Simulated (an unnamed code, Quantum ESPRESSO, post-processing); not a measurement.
Computed results, one entry a study.

### vacuum gap of 7.0 Å between two K(110) faces: ballistic transmission

The cell holds 12 atoms: 12 K. Cell: a = 5.280 Å, b = 4.573 Å, c = 48.069 Å, α = 90.0°, β = 90.0°, γ = 54.7°. It derives from K. Regions: left lead, 6 atoms (6 K); right lead, 6 atoms (6 K). The structure is stacked along c, and the current runs across the ab planes.

```
method                                                     : plane-wave DFT, PBE, GBRV ultrasoft pseudopotentials (and 3 further levels or steps)
program                                                    : Quantum ESPRESSO 7.5, the unnamed code and post-processing
settings of one run                                        : cutoff 40 Ry, smearing, Marzari-Vanderbilt smearing, smearing width 0.01 Ry, SCF threshold 1.00e-7 Ry, gbrv-pbe-1.5 potentials, 6×7×1 k-mesh, mpi ranks 4, pools 2, omp threads 1
notes                                                      : Points with over 2.5 times the mean carry 36 % of T, so the mean leans on few points, and the mesh was not tested. The geometry is as built, not relaxed, and the leads are short. Semilocal functionals lack the image potential in a vacuum gap.
conductance from T at the Fermi level, a cell (G₀ = 2e²/h) : 0.163 G₀
conductance per area                                       : 64.0 S/μm²
lead channels per spin                                     : 0.90
the same conductance by unnamed                            : 0.162 G₀
```

The junction conducts 0.163 G₀ a cell at the Fermi level (PBE, GBRV ultrasoft). At the Fermi level the junction passes 18 % of what the leads offer.

**1 layers of hexagonal BN between Cu(111) leads, 2.3 Å off each face: ballistic transmission**

The cell holds 15 atoms: 13 Cu, 1 B and 1 N. Cell: a = 2.574 Å, b = 2.574 Å, c = 29.819 Å, α = 90.0°, β = 90.0°, γ = 60.0°. It derives from BN. Regions: left lead, 6 atoms (6 Cu); channel, 3 atoms (1 B, 1 N and 1 Cu); right lead, 6 atoms (6 Cu). The structure is stacked along c, and the current runs across the ab planes.

```
method                                                     : plane-wave DFT, PBE, GBRV ultrasoft pseudopotentials (and 3 further levels or steps)
program                                                    : Quantum ESPRESSO 7.5, the unnamed code and post-processing
settings of one run                                        : cutoff 40 Ry, smearing, Marzari-Vanderbilt smearing, smearing width 0.01 Ry, SCF threshold 1.00e-7 Ry, gbrv-pbe-1.5 potentials, 11×11×1 k-mesh, mpi ranks 4, pools 4, omp threads 1, 1 layers
notes                                                      : This run has no spin polarisation although its electron count is odd. The unnamed code finds a step of 74 meV across the lead’s period inside the junction cell: the lead is too short to be bulk-like, which bears on both codes. The mean rests on 10 distinct points, the heaviest weighing 0.19, and the mesh was not tested, so even the second digit is unsure. The geometry is as built, not relaxed, and the leads are short. A semilocal barrier gap is too small, so real barriers mostly pass less.
conductance from T at the Fermi level, a cell (G₀ = 2e²/h) : 0.221 G₀
conductance per area                                       : 298 S/μm²
lead channels per spin                                     : 0.89
the same conductance by unnamed                            : 0.225 G₀
```

The junction conducts 0.221 G₀ a cell at the Fermi level (PBE, GBRV ultrasoft). At the Fermi level the junction passes 25 % of what the leads offer.

Wall times in the study that this comes from, which may hold more runs than are used here (PBE), on shared hosts:

| program | run | formula | atoms | k-mesh | cutoff | hardware | wall time |
| --- | --- | --- | --- | --- | --- | --- | --- |
| unnamed code | SCF and transmission | Cu13BN | 15 | 11×11×1 | 420 eV | 4 threads of Arm Neoverse V2 | 20 s |
| unnamed code | SCF and transmission | K | 12 | 6×7×1 | 420 eV | 4 threads of Arm Neoverse V2 | 4.4 min |

Each time is that of one step. Some steps read the files of earlier runs, which need not all be listed here.

[Logs are printed without paths, hosts, clocks, repeated set-up lines and the standing remarks that a program may print on its own settings, such as how far it seeks lower states.]

[Hosts, paths, dates, database ids (printed as entryN), source tags and the programs' standing remarks are cut or masked in the printed files.]

[Maps of the electrostatic potential energy from the unnamed code leave out the sawtooth potential of an applied field or a dipole correction, so their vacuum need not be flat; planar profiles and work functions include it.]
